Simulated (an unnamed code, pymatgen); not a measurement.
## Indexing a powder pattern

A single-phase powder gives the lines below with neutrons of λ = 1 Å. Its formula is VFeGe2.

Simulated with pymatgen: kinematic powder neutron diffraction, constant wavelength, bound coherent scattering lengths of natural elements, Lorentz factor 1/(sin² θ cos θ), nuclear scattering alone; isotropic B of 0.55 Å² (Ge), 0.54 Å² (Fe) and 0.8 Å² (V). Listed are lines of intensity 2 or more between 2° and 55°, the first 20.

| 2θ (°) | I |
| --- | --- |
| 6.515 | 13.2 |
| 13.051 | 26.0 |
| 17.251 | 27.3 |
| 19.631 | 3.1 |
| 20.668 | 8.1 |
| 22.639 | 11.8 |
| 25.398 | 3.4 |
| 26.219 | 100.0 |
| 26.276 | 15.4 |
| 30.137 | 10.3 |
| 30.891 | 8.1 |
| 32.232 | 38.8 |
| 32.919 | 2.0 |
| 33.013 | 2.6 |
| 34.909 | 14.3 |
| 34.953 | 28.8 |
| 36.783 | 11.8 |
| 38.022 | 3.2 |
| 38.599 | 4.6 |
| 39.869 | 9.7 |

Find the lattice, the cell and the symmetry.

The lines index on tetragonal axes, where 1/d² = (h² + k²)/a² + l²/c². Least squares over the listed lines gives 1/a² = 0.077053 and 1/c² = 0.012916 Å⁻².

```
2θ (°)  1/d² obs  hkl  1/d² calc
 6.515   0.01292  001    0.01292
13.051   0.05166  002    0.05166
17.251   0.08997  101    0.08997
19.631   0.11625  003    0.11624
20.668   0.12872  102    0.12872
22.639   0.15410  110    0.15411
25.398   0.19330  103    0.19330
26.219   0.20578  112    0.20577
26.276   0.20666  004    0.20666
30.137   0.27035  113    0.27035
30.891   0.28371  104    0.28371
32.232   0.30821  200    0.30821
32.919   0.32112  201    0.32113
33.013   0.32291  005    0.32290
34.909   0.35988  202    0.35988
34.953   0.36076  114    0.36076
36.783   0.39818  211    0.39818
38.022   0.42445  203    0.42446
38.599   0.43694  212    0.43693
39.869   0.46498  006    0.46498
```

Cell: a = 3.6025 Å, c = 8.7990 Å; volume 114.2 Å³.

In the true structure no condition holds for general hkl: the lattice is primitive. Further conditions: hk0: h+k=2n (conditions on zones mark glide planes, those on rows screw axes). Absences alone leave P4/n and P4/nmm; intensities must choose among them.

In the model, 2 formula units of VFeGe2 fill the cell, 14.3 Å³ a site, density 7.33 g/cm³.

The pattern was computed from this structure, VFeGe₂, P4/nmm (no. 129, origin choice 1):

| site | atom | x | y | z |
| --- | --- | --- | --- | --- |
| 2b | Ge | 0 | 0 | 1/2 |
| 2c | Ge | 1/2 | 0 | 0.8073 |
| 2a | Fe | 1/2 | 1/2 | 0 |
| 2c | V | 0 | 1/2 | 0.7214 |

The structure is made up (other elements in a known structure type) and was relaxed with DFT (PBE) in that symmetry; it need not be stable.

What the underlying runs cost (VFeGe2), all on 4 threads of AMD EPYC 9R14 (Zen 4), shared host:

| program | run | level | atoms | k-mesh | cutoff | wall time |
| --- | --- | --- | --- | --- | --- | --- |
| pymatgen | neutron powder pattern | – | – | – | – | 1.1 s |
| unnamed code | cell relaxation | PBE, spin-polarised | 8 | 7×7×3 | 420 eV | 42 s |

[Logs are printed without paths, hosts, clocks, repeated set-up lines and the standing remarks that a program may print on its own settings, such as how far it seeks lower states.]

[A formula made up here can match a known compound.]
